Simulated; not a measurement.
# From PBEsol to G0W0: InSe/InSe (GaSe type bilayer)

Aim: the quasiparticle gap of InSe/InSe (GaSe type bilayer), starting from PBEsol.

Method: PBEsol, then G0W0 on it, plane waves, PAW.

This is a report of a sequence of runs, with most program output left out.

## 1. The starting structure

The cell holds 8 atoms: 4 In and 4 Se. Its edges and angles: a = 4.090 Å, b = 4.090 Å, c = 54.800 Å, α = 90.0°, β = 90.0°, γ = 120.0°. It derives from In1Se1. Regions: layer 1 (InSe), 4 atoms (2 In and 2 Se); layer 2 (InSe), 4 atoms (2 In and 2 Se). Vacuum lies along c.

The start is a generated structure, not a measured one. At the settings of the band run the largest force is still 0.06 eV/Å. The Coulomb interaction is cut off across the vacuum.

The logs state that the PAW files were generated under PBE.

## 2. Relaxing the structure

The structure is relaxed first.

This step: DFT, PBEsol-D3(BJ), plane waves, PAW; PAW set soft_1.

Input file input.yaml:

```yaml
crystal:
  lattice:
    - [4.09, 0.0, 0.0]
    - [-2.045, 3.5420439015, 0.0]
    - [0.0, 0.0, 54.8]
  atoms:
    - { symbol: In, position: [0.3333333333, 0.6666666667, 0.448540146] }
    - { symbol: In, position: [0.3333333333, 0.6666666667, 0.3970802919] }
    - { symbol: Se, position: [0.6666666667, 0.3333333333, 0.4717153284] }
    - { symbol: Se, position: [0.6666666667, 0.3333333333, 0.3739051095] }
    - { symbol: In, position: [0.0, 0.0, 0.6029197081] }
    - { symbol: In, position: [0.0, 0.0, 0.551459854] }
    - { symbol: Se, position: [0.3333333333, 0.6666666667, 0.6260948905] }
    - { symbol: Se, position: [0.3333333333, 0.6666666667, 0.5282846716] }
  periodic: [true, true, false]
kpoints:
  mp_grid: { grid: [6, 6, 1] }
hamiltonian:
  xc: pbesol
  dispersion: d3bj
  pseudopotentials: { kind: paw, paw: { folder: soft_1 }, xc_functional: pbe }
scf:
  occupations: { method: fermi_dirac, width: 0.02 }
relax:
  f_tol: 0.01
  max_steps: 100
  cell: {}
```

Started as:

```console
$ dft run input.yaml --threads 2 --pin off --max-ram 92160MiB --backend cuda --events-out ev --progress --plain --runs-dir out --devices 1 --max-vram 13GiB
```

It took 31 s on 1 × NVIDIA H100 80GB HBM3 (shared by 6 runs) with 2 threads of AMD EPYC 7R13 (Zen 3), shared host; peak memory 1.1 GiB.

Step by step:

| step | energy less that of the first step (eV) | largest force component (eV/Å) | volume (Å³) |
| --- | --- | --- | --- |
| 1 | 0.0000 | 0.3096 | 793.89 |
| 2 | -0.1398 | 0.3239 | 748.65 |
| 3 | -0.2126 | 0.1830 | 736.60 |
| 4 | -0.2173 | 0.0685 | 751.05 |
| 5 | -0.2215 | 0.0109 | 743.73 |
| 6 | -0.2218 | 0.0030 | 743.16 |
| 7* | -0.2204 | 0.0029 | 743.16 |

Relaxation steps marked * repeat the geometry before them on a plane-wave basis chosen anew for their cell, so energy and pressure can jump there.

Forces are held to the 6 operations that the run works with; a distortion that breaks them can't arise in this run.

```csv
cell as run,before,after,change
a (Å),4.090,3.957,-3.2 %
b (Å),4.090,3.957,-3.2 %
```

The atoms that moved most (Å, along periodic axes as changes of fractional coordinates times the final cell, across vacuum about the mean position):

```
atom     dx     dy      dz  length
 In5  0.000  0.000  -0.219   0.219
 In2  0.000  0.000   0.218   0.218
 Se7  0.000  0.000  -0.193   0.193
 Se4  0.000  0.000   0.192   0.192
 Se3  0.000  0.000   0.173   0.173
 Se8  0.000  0.000  -0.172   0.172
 In6  0.000  0.000  -0.151   0.151
 In1  0.000  0.000   0.151   0.151
```

The program's warnings for this run: band table not solved further.

## 3. Bands along the symmetry lines

Levels along a band path and on the mesh show where this functional puts the band edges.

This step: DFT, PBEsol, plane waves, PAW; PAW set soft_1.

The cell differs from the one that the last finished run ended in (c 54.800 → 50.100 Å).

Input file input.yaml:

```yaml
crystal:
  lattice:
    - [3.9571660273, 0.0, 0.0]
    - [-1.9785830136, 3.4270063066, 0.0]
    - [0.0, 0.0, 50.1]
  atoms:
    - { symbol: In, position: [0.3333333333, 0.6666666667, 0.4467282312] }
    - { symbol: In, position: [0.3333333333, 0.6666666667, 0.3917902105] }
    - { symbol: Se, position: [0.6666666667, 0.3333333333, 0.4725205434] }
    - { symbol: Se, position: [0.6666666667, 0.3333333333, 0.3659201593] }
    - { symbol: In, position: [0.0, 0.0, 0.6082083365] }
    - { symbol: In, position: [0.0, 0.0, 0.5532742496] }
    - { symbol: Se, position: [0.3333333333, 0.6666666667, 0.6340798407] }
    - { symbol: Se, position: [0.3333333333, 0.6666666667, 0.5275149066] }
  periodic: [true, true, false]
kpoints:
  mp_grid: { grid: [6, 6, 1] }
  band_path:
    path:
      - [0, 0, 0]
      - [0.5, 0, 0]
      - [0.3333333333333, 0.3333333333333, 0]
      - [0, 0, 0]
    npoints: 10
hamiltonian:
  xc: pbesol
  pseudopotentials: { kind: paw, paw: { folder: soft_1 }, xc_functional: pbe }
scf:
  occupations: { method: fermi_dirac, width: 0.02 }
  n_extra_bands: 6
output:
  eigenvalues: true
  forces: true
  stress: true
  write_density: true
  write_potential: true
  elf: true
  volumetric_format: npy
```

Wall time 16 s (1 × NVIDIA H100 80GB HBM3 (shared by 6 runs) with 2 threads); peak memory 1.3 GiB.

This step gave:

* filled bands: 58
* gap: 1.125 eV
* valence top at: k = (0.067, 0.067, 0.000)
* conduction bottom at: Γ
* least direct gap: 1.231 eV
* cell height: 50.10 Å
* thickness between outer atoms: 13.43 Å
* ionisation potential (top face): 5.599 eV
* electron affinity (top face): 4.475 eV

Over mesh and path the gap is 1.125 eV, from k = (0.067, 0.067, 0.000) to k = Γ. The least direct gap found is 1.231 eV, at k = Γ. On the 6×6×1 mesh alone the same run gives 1.175 eV, so that mesh misses an edge of PBEsol: 1.175 − 1.125 = +0.050 eV.

Electronic bands along the path, in eV, zero at the top of the highest nominally filled band:

```csv
point,band 55,band 56,band 57,band 58,band 59,band 60,band 61,band 62
Γ,-0.75,-0.68,-0.68,-0.11,1.12,1.92,2.53,2.65
halfway,-1.33,-1.18,-0.62,-0.32,2.31,2.43,2.57,2.81
M,-1.80,-1.62,-1.43,-1.29,1.61,1.71,2.12,2.31
halfway,-1.98,-1.78,-1.36,-1.28,2.08,2.20,2.48,2.71
K,-1.90,-1.75,-1.56,-1.33,1.94,2.07,2.82,2.87
halfway,-1.75,-1.67,-0.60,-0.43,2.68,2.85,2.92,3.00
Γ,-0.75,-0.68,-0.68,-0.11,1.12,1.92,2.53,2.65
```

Electrostatic potential energy in the ca plane at fractional y = 0.667, with atoms of In and Se within 0.2 Å of it. With pseudopotentials it is smooth inside the atoms' cores, unlike the true potential.

Ten even steps from '0' (-43 eV) to '9' (0 eV), each cell a mean:
```
99999999999999999998888999999999988889999999
99999999999999999998888999999999988889999999
99999999999999999998888899999999888889999999
99999999999999999999988778899877788999999888
99999999999999999999874224788632258999998544
99999999999999999999851000487300016899986587
99999999999999999999840000377200005899985699
99999999999999999999861001587400026899996576
99999999999999999999985335788742368999998655
99999999999999999999988778899887888999999888
```
Columns run along c (16.0 Å, from fractional 0.22 to 0.54 of the cell; values clipped at the 3rd and 97th percentile), rows up along a (4.0 Å). Atoms in or near the plane, at fractional coordinates: In at (0.45, 0.33), In at (0.39, 0.33), Se at (0.53, 0.33).

ELF in the ca plane at fractional y = 0.667, with atoms of In and Se within 0.2 Å of it. It is the smooth field of the valence electrons, not physical close to the nuclei.

Ten even steps from '0' (0.00) to '9' (0.85), each cell a mean:
```
00000000000000024677776421111112467775200233
00000000000000124678876421000012577886300011
00000000000000023577776422111122467775101234
00000000000000001345653222344322235542015788
00000000000000000112322223355332222220159988
00000000000000000001222001354210022100289844
00000000000000000001121000254200012100399721
00000000000000000001222002354310122100289855
00000000000000000122322223355332222320158998
00000000000000002356653222344322245652014777
```
Columns run along c (16.0 Å, from fractional 0.22 to 0.54 of the cell), rows up along a (4.0 Å). Atoms in or near the plane, at fractional coordinates: In at (0.45, 0.33), In at (0.39, 0.33), Se at (0.53, 0.33).

## 4. One-shot GW

G0W0 replaces the xc potential by a self-energy built once from the orbitals of the start. Levels are corrected in the window of bands that the input names, at points of the mesh.

This step: G0W0 on PBEsol, plane waves, PAW; PAW set soft_1.

input.yaml, the sections that differ from step 3:

```yaml
kpoints:
  mp_grid: { grid: [6, 6, 1] }
scf:
  occupations: { method: fixed }
  convergence: { dr2_threshold: 1.0e-10 }
gw:
  n_empty_bands: 1103
  ecut_chi: 80.0
  qp_bands: [v2, c2]
  qp_kpoints: band_edges
  screening: { model: contour_deformation }
# crystal, hamiltonian: as in step 3
# output: removed
```

Run time: 2 min. Hardware: 1 × NVIDIA H100 80GB HBM3 (shared by 6 runs) with 2 threads; peak memory 4.8 GiB.

This step gave:

```
bands summed                                    : 1161
plane waves in the screening matrix             : 1051
q-points in the mesh                            : 36
G0W0 gap over the corrected points              : 2.086 eV
k of the valence top                            : 0, 0, 0
k of the conduction bottom                      : 0, 0, 0
starting gap on the mesh                        : 1.175 eV
Z at the valence top                            : 0.7532
Z at the conduction bottom                      : 0.7771
least direct G0W0 gap over the corrected points : 2.086 eV
```

Over 6 of 7 irreducible mesh points the G0W0 gap is 2.086 eV, direct, at k = Γ. The PBEsol gap of this run on the mesh is 1.175 eV. Other states bound it: the two that bound the G0W0 gap lie 1.231 eV apart in PBEsol, so state for state the correction is 2.086 − 1.231 = +0.855 eV, while gap against gap it is 2.086 − 1.175 = +0.911 eV.

Labels follow the order of the start: v1 is the top filled band, c1 the lowest empty one; levels that stay degenerate share a row, the window can cut a multiplet, doubted levels are not marked in this list, bands outside the window were not corrected, and the list may be a part of the corrected levels. The levels before and after the correction (eV, zero at the valence-band top of each column):

|  | conduction bottom | valence top |
| --- | --- | --- |
| Kohn-Sham | 1.17 | 0.00 |
| G0W0 | 2.09 | 0.00 |

```csv
,level,occupation,energy (eV)
Kohn-Sham,Γ v2,2,-0.626
Kohn-Sham,Γ v1,2,-0.056
Kohn-Sham,Γ c1,0,1.175
Kohn-Sham,Γ c2,0,1.969
G0W0,Γ v2,2,-0.652
G0W0,Γ v1,2,0.000
G0W0,Γ c1,0,2.086
G0W0,Γ c2,0,2.965
```

The parts of the quasiparticle energy for the two states that bound the G0W0 gap, in eV on the run's own scale (QP = start + Σx + Σc − Vxc, with Σc at the quasiparticle energy):

```csv
edge,k,band,start,Σx,Σc,Vxc,Z,QP
valence top,Γ,58,−5.699,−15.341,0.926,−14.007,0.753,−6.108
conduction bottom,Γ,59,−4.468,−10.427,−2.976,−13.850,0.777,−4.021
```

## 5. Spin-orbit coupling in PBEsol

This run has two-component orbitals with spin-orbit coupling.

This step: DFT, PBEsol with spin-orbit coupling, plane waves, PAW; PAW set soft_1.

input.yaml: that of step 4 with these lines changed.

```diff
@@ -17,13 +17,25 @@
   mp_grid: { grid: [6, 6, 1] }
+  band_path:
+    path:
+      - [0.0, 0.0, 0.0]
+      - [0.5, 0.0, 0.0]
+      - [0.3333333333, 0.3333333333, 0.0]
+      - [0.0666666667, 0.0666666667, 0.0]
+    npoints: 1
 hamiltonian:
   xc: pbesol
-  pseudopotentials: { kind: paw, paw: { folder: soft_1 }, xc_functional: pbe }
+  pseudopotentials: { kind: paw_fr, paw: { folder: soft_1 }, xc_functional: pbe }
 scf:
-  occupations: { method: fixed }
-  convergence: { dr2_threshold: 1.0e-10 }
-gw:
-  n_empty_bands: 1103
-  ecut_chi: 80.0
-  qp_bands: [v2, c2]
-  qp_kpoints: band_edges
-  screening: { model: contour_deformation }
+  occupations: { method: fermi_dirac, width: 0.02 }
+  n_extra_bands: 12
+magnetization:
+  noncollinear: true
+  spin_orbit: true
+output:
+  eigenvalues: true
+  forces: true
+  stress: true
+  write_density: true
+  write_potential: true
+  elf: true
+  volumetric_format: npy
```

The job ended after 15 s (1 × NVIDIA H100 80GB HBM3 (shared by 6 runs) with 2 threads; peak memory 1.8 GiB; 14 s of CPU time).

Numbers from this step:

| Quantity | Value |
| --- | --- |
| gap | 1.105 eV |
| valence top at | k = (0.067, 0.067, 0.000) |
| conduction bottom at | Γ |
| least direct gap | 1.192 eV |
| cell height | 50.10 Å |
| thickness between outer atoms | 13.43 Å |
| ionisation potential (top face) | 5.570 eV |
| electron affinity (top face) | 4.465 eV |

Over mesh and listed points the gap is 1.105 eV, from k = (0.067, 0.067, 0.000) to k = Γ. The least direct gap found is 1.192 eV, at k = Γ. On the 6×6×1 mesh alone the same run gives 1.160 eV, so that mesh misses an edge of PBEsol+SOC: 1.160 − 1.105 = +0.055 eV. PBEsol+SOC against PBEsol: 1.105 − 1.125 = −0.020 eV, with the same mesh, set of files (read in its fully relativistic form for the spin-orbit run) and cutoff, and both edges at the same k points. The spin-orbit run sees mesh and listed points alone, so its gap is an upper bound: the coupling can move an edge off these points, the more so as this crystal has no centre of inversion, and the change over the zone, its sign included where it is small, is not known. The program's warnings for this run: xc potential rough in thin density.

## 6. The runs together

Each gap is the least one over the points named; times are wall times on shared hosts, not benchmarks. A G0W0 time includes the run's own self-consistent start. Runs with listed points see these and the mesh alone, so an edge that moves elsewhere is missed. Rows marked * are further runs, not shown as steps, whose inputs differ from the G0W0 step on the same start in the columns given; solver thresholds can differ too.

```
       level   mesh       files, cutoff  bands summed, screening                          points  gap (eV)            valence top  conduction bottom  least direct gap (eV)   time
      PBEsol  6×6×1  soft_1 PAW, 420 eV                        -                   mesh and path     1.125  (0.067, 0.067, 0.000)                  Γ                  1.231   16 s
  PBEsol+SOC  6×6×1  soft_1 PAW, 420 eV                        -          mesh and listed points     1.105  (0.067, 0.067, 0.000)                  Γ                  1.192   15 s
G0W0@PBEsol*  6×6×1  soft_1 PAW, 420 eV               508, 44 eV  6 of 7 irreducible mesh points     2.051  (0.000, 0.167, 0.000)                  Γ                  2.069   42 s
 G0W0@PBEsol  6×6×1  soft_1 PAW, 420 eV              1161, 80 eV  6 of 7 irreducible mesh points     2.086                      Γ                  Γ                  2.086  2 min
```

## 7. Results

```
PBEsol gap over mesh and path                       : 1.125 eV, from k = (0.067, 0.067, 0.000) to k = Γ
G0W0@PBEsol gap over 6 of 7 irreducible mesh points : 2.086 eV, direct, at k = Γ
PBEsol+SOC gap over mesh and listed points          : 1.105 eV
GW settings                                         : 6×6×1 mesh, 1103 empty bands, screening to 80 eV, PAW set soft_1 files
known limits                                        : finite bands, screening cutoff and k mesh; no spin-orbit coupling in G0W0; d shells not analysed
```

**Reading.** Over 6 of 7 irreducible mesh points the G0W0 gap is 2.086 eV, direct, at k = Γ. The PBEsol gap of this run on the mesh is 1.175 eV. Other states bound it: the two that bound the G0W0 gap lie 1.231 eV apart in PBEsol, so state for state the correction is 2.086 − 1.231 = +0.855 eV, while gap against gap it is 2.086 − 1.175 = +0.911 eV. The valence state moves by −6.108 − (−5.699) = −0.409 eV and the conduction state by −4.021 − (−4.468) = +0.447 eV, on the run's own scale; how far single levels stand from their limit in bands is not shown. Over mesh and path, PBEsol puts the valence top at k = (0.067, 0.067, 0.000), where no G0W0 correction was computed. The G0W0 gap over the whole zone is therefore not known from this run; at its settings it can only be equal to or under the 2.086 eV found, and no correction is carried over from another point. For the start itself the gap is 1.125 eV over mesh and path and 1.175 eV on the mesh of the G0W0 run. From 508 bands and 44 eV to 1161 bands and 80 eV the gap moves by 2.086 − 2.051 = +0.035 eV; bands and screening cutoff rise together, so their parts are not told apart. The states that bound the gap change along the series, so no limit is drawn and it is not known. PBEsol+SOC against PBEsol: 1.105 − 1.125 = −0.020 eV, with the same mesh, set of files (read in its fully relativistic form for the spin-orbit run) and cutoff, and both edges at the same k points. The spin-orbit run sees mesh and listed points alone, so its gap is an upper bound: the coupling can move an edge off these points, the more so as this crystal has no centre of inversion, and the change over the zone, its sign included where it is small, is not known. What spin-orbit coupling does to the G0W0 levels was not computed, so no sum with the G0W0 gap is formed. The G0W0 runs are scalar-relativistic. One-shot GW is known to converge slowly in bands for compounds with shallow d shells. The cell holds In; the filling of the d shell and its place against the gap were not analysed here. No pair of G0W0 runs that differ in the mesh alone is shown (6×6×1 is a supercell whose nearest images lie 24 Å apart), so the error from the mesh is not known here. G0W0 is shown with one set of atomic data (soft_1 PAW), so the error from the files is not known here.

[Paths, hosts, dates, memory and timing lines, banners, echoed tables and standing remarks are left out of the program output.]

[Logs are printed without paths, hosts, clocks, repeated set-up lines and the standing remarks that a program may print on its own settings, such as how far it seeks lower states.]

[Runs of the session that timed out or met a known fault of the program may be left out.]

[Cells called generated may have been cut or substituted from an entry of the Crystallography Open Database or the Materials Project.]

[Hosts, paths, dates, database ids (printed as entryN), source tags and the programs' standing remarks are cut or masked in the printed files.]
